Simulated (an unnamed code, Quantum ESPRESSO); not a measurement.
# Thickness dependence of 1T-TiTe2, part 7 of 9

What does each added layer of 1T-TiTe2 bring in screening, and what does it do to the gap?

Quantum ESPRESSO 7.5; plane-wave DFT, PBE, GBRV ultrasoft pseudopotentials; geometry by the unnamed code with PAW datasets.

So far. Step 13 (Electrostatic potential, 2 layers): The slope in the vacuum is 0.100 eV/Å for an applied 0.10 V/Å, as it should be. Step 14 (Bands along a path, 2 layers: no field): By band count these two levels touch or overlap: there is no gap, and they are no band edges.

**16. Relaxation with the unnamed code, 3 layers**

Level of this step: plane-wave DFT, PBE-D3(BJ), unnamed-code PAW (unnamed code).

System of this step: 1T-TiTe2, 3 layers, AA stacking. The cell holds 9 atoms: 6 Te and 3 Ti. Cell: a = 3.750 Å, b = 3.750 Å, c = 34.628 Å, α = 90.0°, β = 90.0°, γ = 120.0°. It derives from TiTe2. Vacuum lies along c.

File input.yaml:

```yaml
crystal:
  lattice:
    - [3.75, 0.0, 0.0]
    - [-1.875, 3.2475952642, 0.0]
    - [0.0, 0.0, 34.6277649594]
  atoms:
    - { symbol: Te, position: [0.6666666667, 0.3333333333, 0.2454677629] }
    - { symbol: Ti, position: [0.0, 0.0, 0.2985454256] }
    - { symbol: Te, position: [0.3333333333, 0.6666666667, 0.3516230882] }
    - { symbol: Te, position: [0.6666666667, 0.3333333333, 0.4469223374] }
    - { symbol: Ti, position: [0.0, 0.0, 0.5] }
    - { symbol: Te, position: [0.3333333333, 0.6666666667, 0.5530776626] }
    - { symbol: Te, position: [0.6666666667, 0.3333333333, 0.6483769118] }
    - { symbol: Ti, position: [0.0, 0.0, 0.7014545744] }
    - { symbol: Te, position: [0.3333333333, 0.6666666667, 0.7545322371] }
kpoints:
  mp_grid: { grid: [12, 12, 1] }
hamiltonian:
  xc: pbe
  dispersion: d3bj
scf:
  occupations: { method: fermi_dirac, width: 0.05 }
  convergence: { dr2_threshold: 1.0e-08 }
efield:
  axis: 3
  dipole_correction: true
  ramp_position: 0.97
  ramp_width: 0.04
relax:
  f_tol: 0.01
  cell: { fix: [c, alpha, beta] }
output:
  write_potential: true
  write_density: true
  volumetric_format: npy
```

Launch:

```bash
> dft run input.yaml --threads 4 --pin off --max-ram 16384MiB --backend cpu --events-out ev --progress --plain --runs-dir out
```

Numbers of over 12 decimals in the logs are rounded to 6 here.

The program printed:

```text
[...]
Crystal: 9 atoms, lattice volume = 421.714 Å³
Basis set: ecut = 420 eV, 8263 PW (Γ), exchange–correlation on 54×54×480 points (8 copies of the dense FFT grid, shifted against one another)
Bands: 80, of which v1, the nominal top of the filled ones, is band 66 counted from 1 (65 counted from 0)
Symmetry: 6 space group operations
k-points: 19 of 144 (time reversal used)
[...]
SCF iter   1: F=—  HF=-49388.618046 eV  |F-HF|=—  |Δ(HF+E_count)|=         —  Δρ=2.44e-3  dr2=7.44e-2  ethr=1.77e-3  p=0.000 e·Å  D=5.76e-5 V/Å  ΔV_dip=-0.00 eV  dr2_dipole=3.04e-5  V_vac-E_F(+/−)=4.80/4.80 eV  ⟨swp⟩=8.3  Hψ=6197  notcnv=0  defer=2
[...]
SCF iter   9: F=-49388.614926 eV  HF=-49388.614926 eV  |F-HF|=2.14e-9  |Δ(HF+E_count)|=   1.54e-8  Δρ=3.53e-7  dr2=4.78e-10  ethr=7.58e-12  p=-0.000 e·Å  D=-2.97e-7 V/Å  ΔV_dip=0.00 eV  dr2_dipole=5.28e-14  V_vac-E_F(+/−)=4.81/4.81 eV  ⟨swp⟩=8.4  Hψ=7970  notcnv=0
SCF 1 converged in 9 iterations: F = -49388.614926 eV  dr2 = 4.78e-10
[...]
relax step   1: F+E_penalty+E_count = -49388.61492587 eV  Δ(F+E_penalty+E_count) = +0.000e0 eV  max|allowed force component| = 8.297e-1 eV/Å  Δτ_max = 0.0000 Å  P = -3.115 GPa  Ω = 421.714 Å³  fix = [c, alpha, beta]  reactions: c -4.181 GPa  (9 SCF iters, accepted)
Crystal: 9 atoms, lattice volume = 403.744 Å³
Basis set: ecut = 420 eV, 7867 PW (Γ), exchange–correlation on 54×54×480 points (8 copies of the dense FFT grid, shifted against one another)
[...]
SCF iter   9: F=-49388.777593 eV  HF=-49388.777593 eV  |F-HF|=1.88e-9  |Δ(HF+E_count)|=  5.02e-10  Δρ=6.48e-7  dr2=3.52e-9  ethr=7.58e-12  p=0.000 e·Å  D=5.33e-7 V/Å  ΔV_dip=-0.00 eV  dr2_dipole=1.43e-11  V_vac-E_F(+/−)=4.84/4.84 eV  ⟨swp⟩=7.7  Hψ=8914  notcnv=0
SCF 2 converged in 9 iterations: F = -49388.777593 eV  dr2 = 3.52e-9
relax step   2: F+E_penalty+E_count = -49388.77759328 eV  Δ(F+E_penalty+E_count) = -1.627e-1 eV  max|allowed force component| = 8.726e-1 eV/Å  Δτ_max = 0.1942 Å  P = +1.616 GPa  Ω = 403.744 Å³  energy of the carried Pulay correction = +1.481e-3 eV  fix = [c, alpha, beta]  reactions: c +2.052 GPa  (9 SCF iters, accepted)
Crystal: 9 atoms, lattice volume = 401.928 Å³
Basis set: ecut = 420 eV, 7783 PW (Γ), exchange–correlation on 54×54×480 points (8 copies of the dense FFT grid, shifted against one another)
[...]
SCF iter   9: F=-49388.994246 eV  HF=-49388.994246 eV  |F-HF|=4.71e-9  |Δ(HF+E_count)|=   2.08e-8  Δρ=5.19e-7  dr2=1.33e-9  ethr=7.58e-12  p=-0.000 e·Å  D=-8.35e-7 V/Å  ΔV_dip=0.00 eV  dr2_dipole=5.21e-11  V_vac-E_F(+/−)=4.77/4.77 eV  ⟨swp⟩=8.6  Hψ=8183  notcnv=0
SCF 3 converged in 9 iterations: F = -49388.994246 eV  dr2 = 1.33e-9
[...]
relax step   3: F+E_penalty+E_count = -49388.99424635 eV  Δ(F+E_penalty+E_count) = -2.167e-1 eV  max|allowed force component| = 9.540e-2 eV/Å  Δτ_max = 0.1913 Å  P = -0.377 GPa  Ω = 401.928 Å³  energy of the carried Pulay correction = +1.634e-3 eV  fix = [c, alpha, beta]  reactions: c -1.045 GPa  (9 SCF iters, accepted)
[... from here on, the SCF cycles and remarks between the steps are left out ...]
relax step   4: F+E_penalty+E_count = -49389.03965082 eV  Δ(F+E_penalty+E_count) = -4.540e-2 eV  max|allowed force component| = 8.579e-2 eV/Å  Δτ_max = 0.1905 Å  P = -0.160 GPa  Ω = 402.861 Å³  energy of the carried Pulay correction = +1.556e-3 eV  fix = [c, alpha, beta]  reactions: c -0.625 GPa  (9 SCF iters, accepted)
relax step   5: F+E_penalty+E_count = -49389.05180716 eV  Δ(F+E_penalty+E_count) = -1.216e-2 eV  max|allowed force component| = 1.524e-1 eV/Å  Δτ_max = 0.0967 Å  P = -0.139 GPa  Ω = 405.513 Å³  energy of the carried Pulay correction = +1.332e-3 eV  fix = [c, alpha, beta]  reactions: c -0.396 GPa  (8 SCF iters, accepted)
relax step   6: F+E_penalty+E_count = -49389.05849656 eV  Δ(F+E_penalty+E_count) = -6.689e-3 eV  max|allowed force component| = 8.195e-2 eV/Å  Δτ_max = 0.1953 Å  P = +0.052 GPa  Ω = 406.997 Å³  energy of the carried Pulay correction = +1.208e-3 eV  fix = [c, alpha, beta]  reactions: c +0.073 GPa  (9 SCF iters, accepted)
relax step   7: F+E_penalty+E_count = -49389.06213285 eV  Δ(F+E_penalty+E_count) = -3.636e-3 eV  max|allowed force component| = 2.670e-2 eV/Å  Δτ_max = 0.0598 Å  P = +0.030 GPa  Ω = 407.954 Å³  energy of the carried Pulay correction = +1.128e-3 eV  fix = [c, alpha, beta]  reactions: c +0.072 GPa  (8 SCF iters, accepted)
relax step   8: F+E_penalty+E_count = -49389.06225559 eV  Δ(F+E_penalty+E_count) = -1.227e-4 eV  max|allowed force component| = 2.436e-2 eV/Å  Δτ_max = 0.0159 Å  P = -0.025 GPa  Ω = 407.139 Å³  energy of the carried Pulay correction = +1.196e-3 eV  fix = [c, alpha, beta]  reactions: c -0.068 GPa  (7 SCF iters, accepted)
relax step   9: F+E_penalty+E_count = -49389.06234701 eV  Δ(F+E_penalty+E_count) = -9.142e-5 eV  max|allowed force component| = 3.755e-3 eV/Å  Δτ_max = 0.0059 Å  P = -0.003 GPa  Ω = 407.543 Å³  energy of the carried Pulay correction = +1.163e-3 eV  fix = [c, alpha, beta]  reactions: c -0.008 GPa  (6 SCF iters, accepted)
relax step  10: F+E_penalty+E_count = -49389.06207536 eV  Δ(F+E_penalty+E_count) = +2.717e-4 eV  max|allowed force component| = 2.171e-2 eV/Å  Δτ_max = 0.0151 Å  P = +0.007 GPa  Ω = 407.676 Å³  energy of the carried Pulay correction = +1.152e-3 eV  fix = [c, alpha, beta]  (7 SCF iters, rejected (line search))
relax step  11: F+E_penalty+E_count = -49389.06235804 eV  Δ(F+E_penalty+E_count) = -1.103e-5 eV  max|allowed force component| = 1.726e-4 eV/Å  Δτ_max = 0.0023 Å  P = -0.003 GPa  Ω = 407.530 Å³  energy of the carried Pulay correction = +1.164e-3 eV  fix = [c, alpha, beta]  reactions: c -0.008 GPa  (6 SCF iters, accepted)
Basis set: ecut = 420 eV, 7987 PW (Γ), exchange–correlation on 50×50×480 points (8 copies of the dense FFT grid, shifted against one another)
[...]
SCF iter   4: F=-49389.061117 eV  HF=-49389.061117 eV  |F-HF|=1.17e-9  |Δ(HF+E_count)|=   1.05e-9  Δρ=5.59e-7  dr2=2.82e-9  ethr=7.58e-12  p=0.000 e·Å  D=1.69e-8 V/Å  ΔV_dip=-0.00 eV  dr2_dipole=1.20e-10  V_vac-E_F(+/−)=4.83/4.83 eV  ⟨swp⟩=12.3  Hψ=9666  notcnv=0
SCF 12 converged in 4 iterations: F = -49389.061117 eV  dr2 = 2.82e-9
relax step  12: F+E_penalty+E_count = -49389.06111696 eV  Δ(F+E_penalty+E_count) = +1.241e-3 eV  max|allowed force component| = 1.943e-4 eV/Å  Δτ_max = 0.0000 Å  P = -0.002 GPa  Ω = 407.530 Å³  fix = [c, alpha, beta]  reactions: c -0.007 GPa  stress off target by 1.13e-3 GPa on what of the cell is left free  SCF on the basis re-selected at this cell (its energy is not comparable with the rows above)  (4 SCF iters)
[...]
WARN: The output density's exchange-correlation potential varies sharply where the density is thin. Do not read a vacuum level from v_tot or v_xc, or from such a field of the output density. On a cell that repeats whose density bears no net charge and no dipole along the vacuum's axis use v_es (v_loc + v_h of the components); under efield.dipole_correction with no amplitude use v_es + v_field, which holds any externa [...]
SCF converged after 4 iterations
Free energy (F): -49389.061117 eV
[...]
Internal energy: -49389.029185 eV  (E = F + TS)
E sigma→0 (E₀):  -49389.045151 eV
Entropy (-TS):   -0.031932 eV (-3.548 meV/atom)
Fermi energy:    4.093753 eV
Dipole field:    D = 0.000010 V/Å  (p = 0.000023 e·Å, saw-weighted, corrected)
Work function:   Φ+ = 4.8331 eV   Φ− = 4.8334 eV
[...]
--- Forces (eV/Å), atoms counted from 1 ---
  atom   1  Te     0.00000000     0.00000000     0.00002655
  atom   2  Ti     0.00000000    -0.00000000    -0.00017385
  atom   3  Te     0.00000000    -0.00000000     0.00019379
  atom   4  Te     0.00000000     0.00000000    -0.00003818
  atom   5  Ti     0.00000000    -0.00000000     0.00005019
  atom   6  Te     0.00000000    -0.00000000    -0.00002662
  atom   7  Te     0.00000000     0.00000000    -0.00013781
  atom   8  Ti     0.00000000     0.00000000     0.00009714
  atom   9  Te     0.00000000    -0.00000000     0.00000429
  max |Σ_I F_I| component: 4.49e-6 eV/Å
--- Stress (GPa, compression-positive) ---
        0.001129       0.000000       0.000000
       -0.000000       0.001129       0.000000
        0.000000       0.000000      -0.007146
  P = ⅓ Tr σ = -0.0016 GPa (-0.016 kbar)
--- Band table (eV; the first three rows and the last of 19) ---
  k-point 0: bands = [... 62 lower, 4.5375, 4.5822, 4.5822, 4.5829, 4.5829, 5.0212, 5.1133, 5.1133, ... 10 higher]
  k-point 1: bands = [... 62 lower, 4.1495, 4.2462, 4.3453, 4.3667, 4.4453, 4.7413, 4.7606, 5.2976, ... 10 higher]
  k-point 2: bands = [... 62 lower, 3.8073, 3.8253, 3.9594, 4.0102, 4.3545, 4.5669, 4.5982, 5.2467, ... 10 higher]
  k-point 18: bands = [... 62 lower, 2.0554, 2.0554, 2.2567, 2.2567, 5.1663, 5.1663, 5.2430, 5.2961, ... 10 higher]
--- Relaxed structure (11 steps of the walk, 10 accepted, 1 SCFs on fresh bases) ---
[...]
cell:  # Å, volume = 407.5304 Å³
    - [3.686400, 0, 0]
    - [-1.843200, 3.192516, 0]
    - [0, 0, 34.6277649594]
  atoms:
    - { symbol: Te, position: [0.666667, 0.333333, 0.263260] }
    - { symbol: Ti, position: [1.8649969893522995e-17, 0, 0.314300] }
    - { symbol: Te, position: [0.333333, 0.666667, 0.364344] }
    - { symbol: Te, position: [0.666667, 0.333333, 0.449791] }
    - { symbol: Ti, position: [0, 0, 0.500000] }
    - { symbol: Te, position: [0.333333, 0.666667, 0.550209] }
    - { symbol: Te, position: [0.666667, 0.333333, 0.635656] }
    - { symbol: Ti, position: [-1.8649981280038306e-17, 0, 0.685700] }
    - { symbol: Te, position: [0.333333, 0.666667, 0.736740] }
```

It took 3.4 min on 4 threads of Arm Neoverse V1, shared host; peak memory 1.3 GiB.

The steps of the relaxation:

| step | energy less that of the first step (eV) | largest force component (eV/Å) | pressure (GPa) | volume (Å³) |
| --- | --- | --- | --- | --- |
| 1 | 0.0000 | 0.8297 | -3.11 | 421.71 |
| 2 | -0.1627 | 0.8726 | 1.62 | 403.74 |
| 3 | -0.3793 | 0.0954 | -0.38 | 401.93 |
| 4 | -0.4247 | 0.0858 | -0.16 | 402.86 |
| 5 | -0.4369 | 0.1524 | -0.14 | 405.51 |
| 6 | -0.4436 | 0.0820 | 0.05 | 407.00 |
| 7 | -0.4472 | 0.0267 | 0.03 | 407.95 |
| 8 | -0.4473 | 0.0244 | -0.02 | 407.14 |
| 9 | -0.4474 | 0.0038 | 0.00 | 407.54 |
| 10 | -0.4471 | 0.0217 | 0.01 | 407.68 |
| 11 | -0.4474 | 0.0002 | 0.00 | 407.53 |
| 12* | -0.4462 | 0.0002 | 0.00 | 407.53 |

Relaxation steps marked * repeat the geometry before them on a plane-wave basis chosen anew for their cell, so energy and pressure can jump there. Relaxation step 10 was tried and not accepted.

Forces are held to the 6 operations that the run works with; a distortion that breaks them can't arise in this run.

| cell as run | before | after | change |
| --- | --- | --- | --- |
| a (Å) | 3.750 | 3.686 | -1.7 % |
| b (Å) | 3.750 | 3.686 | -1.7 % |

The atoms that moved most (Å, along periodic axes as changes of fractional coordinates times the final cell, across vacuum about the mean position):

| atom | dx | dy | dz | length |
| --- | --- | --- | --- | --- |
| Te9 | 0.000 | 0.000 | -0.616 | 0.616 |
| Te1 | 0.000 | 0.000 | 0.616 | 0.616 |
| Ti8 | 0.000 | 0.000 | -0.546 | 0.546 |
| Ti2 | 0.000 | 0.000 | 0.546 | 0.546 |
| Te7 | 0.000 | 0.000 | -0.441 | 0.441 |
| Te3 | 0.000 | 0.000 | 0.440 | 0.440 |
| Te4 | 0.000 | 0.000 | 0.099 | 0.099 |
| Te6 | 0.000 | 0.000 | -0.099 | 0.099 |

Read from the output:

- free energy: -49389.0611 eV
- energy at zero smearing: -49389.0452 eV
- smearing term TS: 0.03193 eV
- Fermi energy: 4.094 eV
- work function of the upper face: 4.833 eV
- work function of the lower face: 4.833 eV
- dipole along the normal: 2.32e-5 e·Å

**17. Self-consistent run, 3 layers: no field**

Level of this step: plane-wave DFT, PBE, GBRV ultrasoft pseudopotentials (Quantum ESPRESSO 7.5).

File n3.f0.in:

```
&control
  prefix = 'n3.f0'
  outdir = './out'
  pseudo_dir = './pseudo'
  calculation = 'scf'
  tprnfor = .true.
  tefield = .true.
  dipfield = .true.
/
&system
  ibrav = 0
  nat = 9
  ntyp = 2
  ecutwfc = 40
  ecutrho = 200
  occupations = 'smearing'
  smearing = 'fd'
  degauss = 0.004
  edir = 3
  emaxpos = 0.97
  eopreg = 0.04
  eamp = 0.0
  nbnd = 40
/
&electrons
  conv_thr = 1e-09
  mixing_beta = 0.4
  electron_maxstep = 120
  mixing_mode = 'plain'
/
ATOMIC_SPECIES
  Te  127.6000  te_pbe_v1.uspp.F.UPF
  Ti  47.8670  ti_pbe_v1.4.uspp.F.UPF
CELL_PARAMETERS angstrom
  3.68640004966255 -0.00000000000000 -0.00000000000000
  -1.84320002483127 3.19251609151998 0.00000000000000
  -0.00000000000000 0.00000000000000 34.62776495940000
ATOMIC_POSITIONS crystal
  Te  0.666666666667 0.333333333333 0.263259564136
  Ti  0.000000000000 -0.000000000000 0.314299951687
  Te  0.333333333333 0.666666666667 0.364344016734
  Te  0.666666666667 0.333333333333 0.449791354933
  Ti  0.000000000000 0.000000000000 0.500000055899
  Te  0.333333333333 0.666666666667 0.550208978082
  Te  0.666666666667 0.333333333333 0.635655812433
  Ti  -0.000000000000 0.000000000000 0.685700038694
  Te  0.333333333333 0.666666666667 0.736740227401
K_POINTS automatic
  12 12 1 0 0 0
```

Launch:

```bash
> OMP_NUM_THREADS=1 mpirun -n 4 pw.x -nk 4 -in n3.f0.in > n3.f0.out
```

The program printed:

```text
[banner, memory and clock lines left out]
Program PWSCF v.7.5 starts
[...]
number of electrons       =        72.00
     number of Kohn-Sham states=           40
     kinetic-energy cutoff     =      40.0000  Ry
     charge density cutoff     =     200.0000  Ry
[...]
number of k points=    74  Fermi-Dirac smearing, width (Ry)=  0.0040
[...]
Dense  grid:   131491 G-vectors     FFT dimensions: (  32,  32, 300)
[...]
negative rho (up, down):  8.131E-03 0.000E+00
[...]
Starting wfcs are   54 randomized atomic wfcs
[...]
negative rho (up, down):  6.670E-03 0.000E+00
[...]
estimated scf accuracy    <       3.41215495 Ry
[...]
negative rho (up, down):  4.369E-03 0.000E+00
[...]
estimated scf accuracy    <      10.69308200 Ry
[...]
negative rho (up, down):  4.408E-03 0.000E+00
[...]
estimated scf accuracy    <       7.91389482 Ry
[...]
negative rho (up, down):  4.422E-03 0.000E+00
[...]
estimated scf accuracy    <      20.01857969 Ry
[...]
negative rho (up, down):  4.450E-03 0.000E+00
[...]
estimated scf accuracy    <       1.04257004 Ry
[...]
negative rho (up, down):  4.851E-03 0.000E+00
[...]
estimated scf accuracy    <       0.62682897 Ry
[...]
negative rho (up, down):  4.915E-03 0.000E+00
[...]
estimated scf accuracy    <       0.43708253 Ry
[...]
negative rho (up, down):  5.227E-03 0.000E+00
[...]
estimated scf accuracy    <       0.08161768 Ry
[...]
negative rho (up, down):  5.696E-03 0.000E+00
[...]
estimated scf accuracy    <       0.05370846 Ry
[...]
negative rho (up, down):  5.708E-03 0.000E+00
[...]
estimated scf accuracy    <       0.03980741 Ry
[...]
negative rho (up, down):  5.780E-03 0.000E+00
[...]
estimated scf accuracy    <       0.02940145 Ry
[...]
negative rho (up, down):  6.222E-03 0.000E+00
[...]
estimated scf accuracy    <       0.01982608 Ry
[...]
negative rho (up, down):  6.435E-03 0.000E+00
[...]
estimated scf accuracy    <       0.00231487 Ry
[...]
negative rho (up, down):  6.489E-03 0.000E+00
[...]
estimated scf accuracy    <       0.00870038 Ry
[...]
negative rho (up, down):  6.589E-03 0.000E+00
[...]
estimated scf accuracy    <       0.00340788 Ry
[...]
negative rho (up, down):  6.625E-03 0.000E+00
[...]
estimated scf accuracy    <       0.00314222 Ry
[...]
negative rho (up, down):  6.616E-03 0.000E+00
[...]
estimated scf accuracy    <       0.00199262 Ry
[...]
negative rho (up, down):  6.735E-03 0.000E+00
[...]
estimated scf accuracy    <       0.00009796 Ry
[...]
negative rho (up, down):  6.767E-03 0.000E+00
[...]
estimated scf accuracy    <       0.00022771 Ry
[...]
negative rho (up, down):  6.768E-03 0.000E+00
[...]
estimated scf accuracy    <       0.00006378 Ry
[...]
negative rho (up, down):  6.780E-03 0.000E+00
[...]
estimated scf accuracy    <       0.00002901 Ry
[...]
negative rho (up, down):  6.777E-03 0.000E+00
[...]
estimated scf accuracy    <       0.00002095 Ry
[...]
negative rho (up, down):  6.788E-03 0.000E+00
[...]
estimated scf accuracy    <       0.00000332 Ry
[...]
negative rho (up, down):  6.790E-03 0.000E+00
[...]
estimated scf accuracy    <       0.00000519 Ry
[...]
negative rho (up, down):  6.790E-03 0.000E+00
[...]
estimated scf accuracy    <       0.00000067 Ry
[...]
negative rho (up, down):  6.790E-03 0.000E+00
[...]
estimated scf accuracy    <       0.00000014 Ry
[...]
negative rho (up, down):  6.792E-03 0.000E+00
[...]
estimated scf accuracy    <       0.00000022 Ry
[...]
negative rho (up, down):  6.792E-03 0.000E+00
[...]
estimated scf accuracy    <       0.00000017 Ry
[...]
negative rho (up, down):  6.792E-03 0.000E+00
[...]
estimated scf accuracy    <       0.00000003 Ry
[...]
negative rho (up, down):  6.793E-03 0.000E+00
[...]
estimated scf accuracy    <          6.9E-09 Ry
[...]
negative rho (up, down):  6.792E-03 0.000E+00
[...]
estimated scf accuracy    <          6.8E-09 Ry
[...]
negative rho (up, down):  6.793E-03 0.000E+00
[...]
estimated scf accuracy    <          4.5E-09 Ry
[...]
negative rho (up, down):  6.793E-03 0.000E+00
[...]
Total length         62.8195 bohr
[...]
estimated scf accuracy    <          1.8E-09 Ry
[...]
negative rho (up, down):  6.793E-03 0.000E+00
[...]
Computed dipole along edir(3) :
        Dipole               -0.0000 Ry au,         -0.0000 Debye
        Dipole field         -0.0000 Ry au,
        Potential amp.        0.0000 Ry
        Total length         62.8195 bohr
[...]
the Fermi energy is     2.7437 ev
!    total energy              =    -517.19805177 Ry
     estimated scf accuracy    <          1.0E-10 Ry
     smearing contrib. (-TS)   =      -0.00272740 Ry
     internal energy E=F+TS    =    -517.19532437 Ry
[...]
one-electron contribution =   -3760.55054167 Ry
     hartree contribution      =    1890.13238895 Ry
     xc contribution           =    -141.07352839 Ry
     ewald contribution        =    1494.29635675 Ry
     electric field correction =       0.00000000 Ry
     convergence has been achieved in  34 iterations
     negative rho (up, down):  6.793E-03 0.000E+00
[...]
Total force =     0.009411     Total SCF correction =     0.000039
[...]
```

Hardware: 4 MPI ranks.

This step gave:

| Item | Value |
| --- | --- |
| free energy | -7036.8380 eV |
| energy at zero smearing | -7036.8194 eV |
| Fermi energy | 2.744 eV |
| dipole along the normal | 0 e·Å |
| valence top, on the run's zero | 3.239 eV |
| conduction bottom, on the run's zero | 2.433 eV |

By band count these two levels touch or overlap: there is no gap, and they are no band edges.

**18. Potential by pp.x, 3 layers**

File n3.f0.pot.in:

```
&inputpp
  prefix = 'n3.f0'
  outdir = './out'
  filplot = 'n3.f0.pot.dat'
  plot_num = 11
/
```

Launch:

```bash
> OMP_NUM_THREADS=1 mpirun -n 4 pp.x -in n3.f0.pot.in > n3.f0.pot.out
```

Hardware: 4 MPI ranks.

This step gave:

| Property | Result |
| --- | --- |
| work function of the upper face | 4.824 eV |
| slope of the potential above | 7.47e-5 eV/Å |
| upper vacuum line continued to the top atoms, over the Fermi level | 4.824 eV |
| work function of the lower face | 4.824 eV |
| slope of the potential below | -5.01e-5 eV/Å |
| lower vacuum line continued to the bottom atoms, over the Fermi level | 4.824 eV |

(Part 7 of 9 ends here.)

[Logs are printed without paths, hosts, clocks, repeated set-up lines and the standing remarks that a program may print on its own settings, such as how far it seeks lower states.]

[Hosts, paths, dates, database ids (printed as entryN), source tags and the programs' standing remarks are cut or masked in the printed files.]

[Maps of the electrostatic potential energy from the unnamed code leave out the sawtooth potential of an applied field or a dipole correction, so their vacuum need not be flat; planar profiles and work functions include it.]
